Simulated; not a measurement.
# Simulated STM of Mo2NOS MXene, 2 layers, AA

What would an STM show on Mo2NOS MXene, 2 layers, AA at several biases?

Program: an electronic-structure code. Level of theory: plane-wave DFT, LDA, built-in PAW, in the first sound run; inputs show where later runs differ. Results are calculated unless marked as measured.

Report form: the programs' logs are mostly left out.

## (1) Starting point

The cell holds 10 atoms: 2 S, 4 Mo, 2 N and 2 O. Cell: a = 2.953 Å, b = 2.953 Å, c = 57.752 Å, α = 90.0°, β = 90.0°, γ = 120.0°. Vacuum lies along c.

## (2) Relaxation

The starting cell is a guess, so the in-plane lattice and the atoms are relaxed first, with the slab cut off from its images along the normal.

File input.yaml:

```yaml
crystal:
  lattice:
    - [2.953236, 0.0, 0.0]
    - [-1.476618, 2.5575773994, 0.0]
    - [0.0, 0.0, 57.7524503272]
  atoms:
    - { symbol: S, position: [0.3333333333, 0.6666666667, 0.3843992744] }
    - { symbol: Mo, position: [0.6666666667, 0.3333333333, 0.4145243583], spin: 1.0 }
    - { symbol: "N", position: [0.0, 0.0, 0.4347013073] }
    - { symbol: Mo, position: [0.3333333333, 0.6666666667, 0.4548782563], spin: 1.0 }
    - { symbol: O, position: [0.6666666667, 0.3333333333, 0.4744599581] }
    - { symbol: S, position: [0.3333333333, 0.6666666667, 0.5255400419] }
    - { symbol: Mo, position: [0.6666666667, 0.3333333333, 0.5556651258], spin: -1.0 }
    - { symbol: "N", position: [0.0, 0.0, 0.5758420748] }
    - { symbol: Mo, position: [0.3333333333, 0.6666666667, 0.5960190238], spin: -1.0 }
    - { symbol: O, position: [0.6666666667, 0.3333333333, 0.6156007256] }
  periodic: [true, true, false]
magnetization:
  spin_polarized: true
kpoints:
  mp_grid: { grid: [11, 11, 1] }
hamiltonian:
  xc: lda
scf:
  occupations: { method: fermi_dirac, width: 0.05 }
  convergence: { dr2_threshold: 1.0e-09 }
relax:
  f_tol: 0.015
  max_steps: 90
  cell: {}
output:
  write_potential: true
  write_density: true
  volumetric_format: npy
```

Run with:

```bash
> dft run input.yaml --threads 4 --pin off --max-ram 6144MiB --backend cpu --events-out ev --progress --plain --runs-dir out
```

Wall time 6.1 min (4 threads of Arm Neoverse V2, shared host); peak memory 1.2 GiB.

Relaxation path:

```csv
step,energy less that of the first step (eV),largest force component (eV/Å),volume (Å³)
1,0.0000,3.0491,436.21
2,-0.5739,1.1202,457.25
3,-0.7147,0.5213,451.60
4,-0.7630,1.2436,424.53
5,-0.8999,0.2913,434.27
6,-0.9168,0.4369,428.08
7,-0.9310,0.1826,426.69
8,-0.9328,0.0368,426.73
9,-0.9329,0.0028,426.71
10*,-0.9262,0.0027,426.71
11,-0.9265,0.0016,426.48
12*,-0.9262,0.0016,426.48
13,-0.9263,0.0006,426.36
14*,-0.9263,0.0006,426.36
```

Relaxation steps marked * repeat the geometry before them on a plane-wave basis chosen anew for their cell, so energy and pressure can jump there.

The run keeps the 6 symmetry operations that it works with, so distortions that break them were not tested.

```csv
cell as run,before,after,change
a (Å),2.953,2.920,-1.1 %
b (Å),2.953,2.920,-1.1 %
```

The atoms that moved most (Å, along periodic axes as changes of fractional coordinates times the final cell, across vacuum about the mean position):

```csv
atom,dx,dy,dz,length
Mo2,0.000,0.000,-0.278,0.278
Mo9,0.000,0.000,0.209,0.209
O10,0.000,0.000,0.206,0.206
S1,0.000,0.000,-0.178,0.178
Mo7,0.000,0.000,-0.174,0.174
O5,0.000,0.000,0.124,0.124
Mo4,0.000,0.000,0.104,0.104
N8,0.000,0.000,0.083,0.083
```

This step gave:

```
energy at zero smearing : -22971.8506 eV
```

The lattice constant a goes from 2.953 to 2.920 Å.

## (3) Band densities for the images

This step: plane-wave DFT, LDA, built-in PAW; Tersoff-Hamann images.

In the Tersoff-Hamann model the current follows the density of the states between the Fermi level and the bias, at the tip's place. That density is a faint tail, so the mesh is dense, empty bands are added and converged tightly, and narrow windows give the spectrum.

The cell differs from the one that the last finished run ended in (c 57.752 → 30.736 Å).

File input.yaml:

```yaml
crystal:
  lattice:
    - [2.9197107173, 0.0, 0.0]
    - [-1.4598553586, 2.5285436529, 0.0]
    - [0.0, 0.0, 30.7360363923]
  atoms:
    - { symbol: S, position: [0.3333333333, 0.6666666667, 0.2765483451] }
    - { symbol: Mo, position: [0.6666666667, 0.3333333333, 0.329899126] }
    - { symbol: "N", position: [0.0, 0.0, 0.3762228649] }
    - { symbol: Mo, position: [0.3333333333, 0.6666666667, 0.4181615307] }
    - { symbol: O, position: [0.6666666667, 0.3333333333, 0.4555904273] }
    - { symbol: S, position: [0.3333333333, 0.6666666667, 0.5450293897] }
    - { symbol: Mo, position: [0.6666666667, 0.3333333333, 0.5984802661] }
    - { symbol: "N", position: [0.0, 0.0, 0.6447587269] }
    - { symbol: Mo, position: [0.3333333333, 0.6666666667, 0.6867635335] }
    - { symbol: O, position: [0.6666666667, 0.3333333333, 0.7234516549] }
kpoints:
  mp_grid: { grid: [24, 24, 1] }
hamiltonian:
  xc: lda
scf:
  occupations: { method: fermi_dirac, width: 0.05 }
  convergence: { dr2_threshold: 1.0e-09 }
  n_extra_bands: 18
efield:
  axis: 3
  dipole_correction: true
  ramp_position: 0.97
  ramp_width: 0.06
output:
  band_densities:
    - { e_range: [-1.2, 0] }
    - { e_range: [-2.0, 0] }
    - { e_range: [-2.8, 0] }
    - { e_range: [0, 1.2] }
    - { e_range: [0, 2.0] }
    - { e_range: [0, 2.8] }
    - { e_range: [-3.0, -2.8] }
    - { e_range: [-2.8, -2.6] }
    - { e_range: [-2.6, -2.4] }
    - { e_range: [-2.4, -2.2] }
    - { e_range: [-2.2, -2.0] }
    - { e_range: [-2.0, -1.8] }
    - { e_range: [-1.8, -1.6] }
    - { e_range: [-1.6, -1.4] }
    - { e_range: [-1.4, -1.2] }
    - { e_range: [-1.2, -1.0] }
    - { e_range: [-1.0, -0.8] }
    - { e_range: [-0.8, -0.6] }
    - { e_range: [-0.6, -0.4] }
    - { e_range: [-0.4, -0.2] }
    - { e_range: [-0.2, 0.0] }
    - { e_range: [0.0, 0.2] }
    - { e_range: [0.2, 0.4] }
    - { e_range: [0.4, 0.6] }
    - { e_range: [0.6, 0.8] }
    - { e_range: [0.8, 1.0] }
    - { e_range: [1.0, 1.2] }
    - { e_range: [1.2, 1.4] }
    - { e_range: [1.4, 1.6] }
    - { e_range: [1.6, 1.8] }
    - { e_range: [1.8, 2.0] }
    - { e_range: [2.0, 2.2] }
    - { e_range: [2.2, 2.4] }
    - { e_range: [2.4, 2.6] }
    - { e_range: [2.6, 2.8] }
    - { e_range: [2.8, 3.0] }
  band_residual_tolerance: 0.0001
  dos: { projected: true, e_range: [-5, 4] }
  write_potential: true
  write_density: true
  volumetric_format: npy
```

Elapsed: 32 s, on 4 threads; peak memory 1.3 GiB; 2.1 min of CPU time.

This step gave:

```
energy at zero smearing        : -22971.8621 eV
work function, upper face      : 6.525 eV
work function, lower face      : 5.272 eV
dipole along the normal        : -0.05110 e·Å
decay constant at -1.2 V       : 1.465 Å⁻¹
decay constant at -2 V         : 1.483 Å⁻¹
decay constant at -2.8 V       : 1.490 Å⁻¹
decay constant at +1.2 V       : 1.319 Å⁻¹
decay constant at +2 V         : 1.326 Å⁻¹
decay constant at +2.8 V       : 1.202 Å⁻¹
step between the vacuum levels : 1.252 eV
```

Tip height over the top atom over a1 and a2. Constant current at the density 4.194e-05 e/Å^3, sample bias +2.8 V.

Ten even steps from '_' (2.95 Å) to '@' (3.06 Å):
```
::::::::::--------------------::::::::::
::::::::::::::::::::::::::::::::::::::::
::::::::::::............::::::::::::::::
--::::::........__........::::::--------
----::::..____________..::::------====--
==--::....__________....::--======++====
==--::....________....::--==++++****++++
==--::..__________..::--==++****##****++
++--::....____....::--++**############**
++--::....__....::--++**##%%%%%%%%%%##**
++--::........::--++**##%%@@@@@@@@%%##**
==--::::..::::--==**##%%@@@@@@@@@@%%##**
==--::::::::--==++##%%@@@@@@@@@@@@%%##++
==--::::::--==++**##%%@@@@@@@@@@%%##**++
--::::::::--==++**##%%@@@@@@@@%%##**++==
--::::::----==**####%%@@@@@@%%####**==--
::::::::--==++****##%%%%%%%%##****++==--
::::::::--====++**##########**++====--::
::::::::----==++++********++++==----::::
..::::::----======++++++======----::::::
```
Columns: a1 from 0 to 0.95; rows upwards: a2 from 0 to 0.95.

Tip height over the top atom over a1 and a2. Constant current at the density 3.641e-07 e/Å^3, sample bias +2 V.

Values in Å, 12 rows by 16 columns, each cell a mean:
```
4.487 4.488 4.489 4.491 4.494 4.495 4.497 4.497 4.497 4.496 4.495 4.493 4.491 4.489 4.488 4.487
4.490 4.490 4.490 4.490 4.491 4.491 4.491 4.491 4.491 4.491 4.491 4.490 4.490 4.490 4.490 4.490
4.494 4.493 4.491 4.490 4.488 4.488 4.488 4.488 4.489 4.490 4.491 4.492 4.494 4.495 4.495 4.495
4.498 4.495 4.492 4.489 4.487 4.486 4.487 4.488 4.490 4.493 4.496 4.500 4.502 4.503 4.503 4.501
4.501 4.497 4.493 4.489 4.487 4.487 4.488 4.491 4.496 4.500 4.504 4.508 4.511 4.511 4.510 4.506
4.503 4.497 4.493 4.489 4.488 4.489 4.492 4.497 4.503 4.509 4.514 4.517 4.519 4.518 4.514 4.510
4.502 4.496 4.492 4.490 4.490 4.493 4.498 4.505 4.512 4.518 4.522 4.525 4.524 4.521 4.516 4.510
4.499 4.494 4.491 4.490 4.493 4.497 4.503 4.511 4.518 4.523 4.527 4.528 4.525 4.520 4.514 4.507
4.496 4.492 4.490 4.491 4.495 4.501 4.508 4.515 4.521 4.525 4.527 4.526 4.521 4.516 4.509 4.502
4.491 4.489 4.489 4.492 4.497 4.503 4.509 4.515 4.519 4.521 4.521 4.518 4.513 4.507 4.501 4.496
4.488 4.488 4.489 4.492 4.497 4.502 4.507 4.511 4.514 4.514 4.513 4.510 4.504 4.499 4.494 4.491
4.487 4.487 4.489 4.492 4.496 4.500 4.503 4.505 4.506 4.505 4.503 4.500 4.496 4.493 4.490 4.488
```
Columns: a1 from 0 to 0.95; rows upwards: a2 from 0 to 0.95.

Tip height over the top atom over a1 and a2. Constant current at the density 1.074e-05 e/Å^3, sample bias -1.2 V.

Ten even steps from '_' (2.91 Å) to '@' (3.09 Å):
```
--------------============--------------
----------------------------------------
------::::::::::....::::::::::----------
==----::::..............::::----========
==----::....________....::----==========
==----::..__________..::----==++++++++++
++==--::..________..::--==++++********++
++==--....______....--==++****######****
++==--....____....--==++**####%%%%####**
++==--::......::--==++**##%%%%@@%%%%##**
++==--::....::--==++**##%%@@@@@@@@%%##**
++==--::::::--==++**##%%@@@@@@@@@@%%##**
++----::::----++**##%%@@@@@@@@@@@@%%##**
==----::----==++**##%%@@@@@@@@@@%%##**++
==--------==++**##%%@@@@@@@@@@@@%%##**++
==------====++**##%%%%@@@@@@%%%%##**++==
--------====++**####%%%%%%%%####**++====
--------====++****##########****++====--
--------====++++************++++====----
--------======++++++++++++++======------
```
Columns: a1 from 0 to 0.95; rows upwards: a2 from 0 to 0.95.

Tip height over the top atom over a1 and a2. Constant current at the density 1.652e-07 e/Å^3, sample bias -2.8 V.

Ten even steps from '_' (4.475 Å) to '@' (4.525 Å):
```
++++==========------------==========++++
++======------::::::::::------======++++
++====----::::........::::----====++++++
++==----::......__......::----==++++++++
====--::....________....::--====++++++++
====--::..__________..::--====++++**++++
++--::....________....::--++++********++
++--::..__________..::--++++**######**++
++--::....____....::--++++**########**++
++--::..........::--++**####%%%%%%####**
++--::::....::::--++**##%%%%@@@@%%%%##**
++----::::::----++++##%%@@@@@@@@@@%%##++
++==--------==++++**##%%@@@@@@@@%%##**++
====------====++**##%%@@@@@@@@@@%%##**++
============++**####%%@@@@@@@@%%####**++
++======++++++**####%%%%@@%%%%####**++++
++====++++++****######%%%%######****++++
++++++++++++++******######******++++++++
++++++++++++++++++++****++++++++++++++++
++++++++++====++++++++++++++====++++++++
```
Columns: a1 from 0 to 0.95; rows upwards: a2 from 0 to 0.95.

Density over a1 and a2. Constant height 4.5 Å over the top atom, sample bias -1.2 V.

Ten even steps from '_' (1.22 × 1e-7 e/Å³) to '@' (1.40 × 1e-7 e/Å³):
```
========------------------------========
====--------::::::::::::::--------======
====----::::............::::----========
==----::::....______....::::----========
==----::..____________..::----====++++==
==--::....__________....::--==++++++++++
==--::..____________..::--==++********++
==--::..__________..::--==++****##****++
==--::..________..::--==++**########**++
==--::....__....::--==++**##%%%%%%##**++
==--::........::--==++**%%%%@@@@%%%%**++
==--::::::::::--==++**%%%%@@@@@@%%%%**++
==----::::----==++**##%%@@@@@@@@%%##**++
==----------==++**##%%@@@@@@@@@@%%##**++
==--------==++****##%%@@@@@@@@%%##****++
====--======++**####%%%%%%%%%%####**++==
==========++++****####%%%%####****++++==
==========++++******************++++====
============++++++++++++++++++++========
========================================
```
Columns: a1 from 0 to 0.95; rows upwards: a2 from 0 to 0.95.

Table of local density of states 4 A over the top atom by energy, zero at the Fermi level; values in e/(Å³ eV):

```csv
energy (eV),mean over the cell,over O (atom 10),over Mo (atom 9),over N (atom 8)
-2.90,5.0e-8,6.1e-8,4.2e-8,4.7e-8
-2.50,4.0e-8,4.4e-8,3.7e-8,3.9e-8
-2.10,5.6e-8,6.8e-8,4.4e-8,5.6e-8
-1.70,1.8e-7,2.1e-7,1.5e-7,1.8e-7
-1.30,3.1e-8,4.4e-8,1.5e-8,3.6e-8
-0.90,2.4e-7,2.9e-7,1.8e-7,2.4e-7
-0.50,5.8e-7,6.1e-7,5.6e-7,5.7e-7
-0.10,7.2e-7,8.0e-7,6.7e-7,6.9e-7
0.10,5.6e-7,6.8e-7,5.0e-7,5.2e-7
0.50,1.2e-6,1.3e-6,1.2e-6,1.2e-6
0.90,1.1e-6,1.2e-6,1.0e-6,1.0e-6
1.30,5.3e-7,6.2e-7,5.0e-7,4.8e-7
1.70,2.4e-7,2.8e-7,2.2e-7,2.2e-7
2.10,9.0e-7,9.3e-7,8.6e-7,9.1e-7
2.50,1.8e-6,1.9e-6,1.8e-6,1.8e-6
2.90,3.0e-6,3.1e-6,2.9e-6,3.0e-6
```

States from 0 to 2.8 eV. The planar mean of the window's density by height over the top atom:

```csv
height over the top atom (Å),planar mean of the window's density (e/Å³)
1.50,0.00179
1.75,9.4e-4
2.00,5.0e-4
2.25,2.7e-4
2.50,1.4e-4
2.75,7.8e-5
3.00,4.2e-5
3.25,2.3e-5
3.50,1.2e-5
3.75,6.7e-6
4.00,3.7e-6
4.25,2.0e-6
4.50,1.1e-6
4.75,6.2e-7
5.00,3.4e-7
5.25,1.9e-7
5.50,1.1e-7
5.75,6.1e-8
6.00,3.4e-8
6.25,1.9e-8
6.50,1.1e-8
6.75,6.4e-9
```

Projected DOS per atom over height of the atomic layer and energy from the Fermi level. Layers: S Mo N Mo O S Mo N Mo O from below.

Ten even steps from '_' (0.03 states/eV) to '@' (2.08 states/eV), each cell a mean:
```
..--::++....--::==..
..::....__..::__..__
::**..::__--**..::__
----__::__::--__..__
::@@__--__..@@__::__
__++__@@____++__%%__
__==__##____==..##__
__==..**____==..**__
__--..++____--..++__
__==..++____==..==__
__--__==____--__==__
..==..**....==..##..
__::__--____..__::__
..::__..__..--__..__
====......====....__
--::______::..______
--::______==::______
==..______--..______
==....__::==::..__::
::::..__--......__::
::--::..%%==++--..@@
----....++......::**
```
Columns: height of the atomic layer (Å) from 8.5 to 22.2 (not evenly spaced); rows upwards: energy from the Fermi level (eV) from -4.97 to 3.92.

Band density in the ca plane at fractional y = 0.333, with atoms of Mo and O within 0.2 Å of it.

Ten steps, logarithmic in the rise over the least value, from '0' (0.00 Å⁻³) to '9' (0.41 Å⁻³), each cell a mean:
```
43356544553211234567886434565455531000000000
63234337886311113578887532443588852100000000
64133248997311012589888632332699963100000000
63245436785311123578887532453578752100000000
43356654443111234467876434566555431000000000
34556775421112344445654345568753210000000000
34555886421012344434554355468864210000000000
34456775421112344445664345577653210000000000
```
Columns run along c (16.0 Å, from fractional 0.36 to 0.88 of the cell), rows up along a (2.9 Å). Atoms in or near the plane, at fractional coordinates: O at (0.46, 0.67), Mo at (0.60, 0.67), O at (0.72, 0.67).

Band density in the ca plane at fractional y = 0.333, with atoms of Mo and O within 0.2 Å of it.

Ten steps, logarithmic in the rise over the least value, from '0' (0.00 Å⁻³) to '9' (0.60 Å⁻³), each cell a mean:
```
53345544553212334567886434555455531000000000
64234347886311123578888643343588852100000000
74233258997311013689889742332699963100000000
64334347885311123578887633443578752100000000
43456644443212344567876434565445431000000000
44556775321123455555664445567653210000000000
44545776421123455544554455468753100000000000
44456765321123445555664445567643210000000000
```
Columns run along c (16.0 Å, from fractional 0.36 to 0.88 of the cell), rows up along a (2.9 Å). Atoms in or near the plane, at fractional coordinates: O at (0.46, 0.67), Mo at (0.60, 0.67), O at (0.72, 0.67).

(Part 1 of 2 ends here.)

[Logs are printed without paths, hosts, clocks, repeated set-up lines and the standing remarks that a program may print on its own settings, such as how far it seeks lower states.]

[Hosts, paths, dates, database ids (printed as entryN), source tags and the programs' standing remarks are cut or masked in the printed files.]
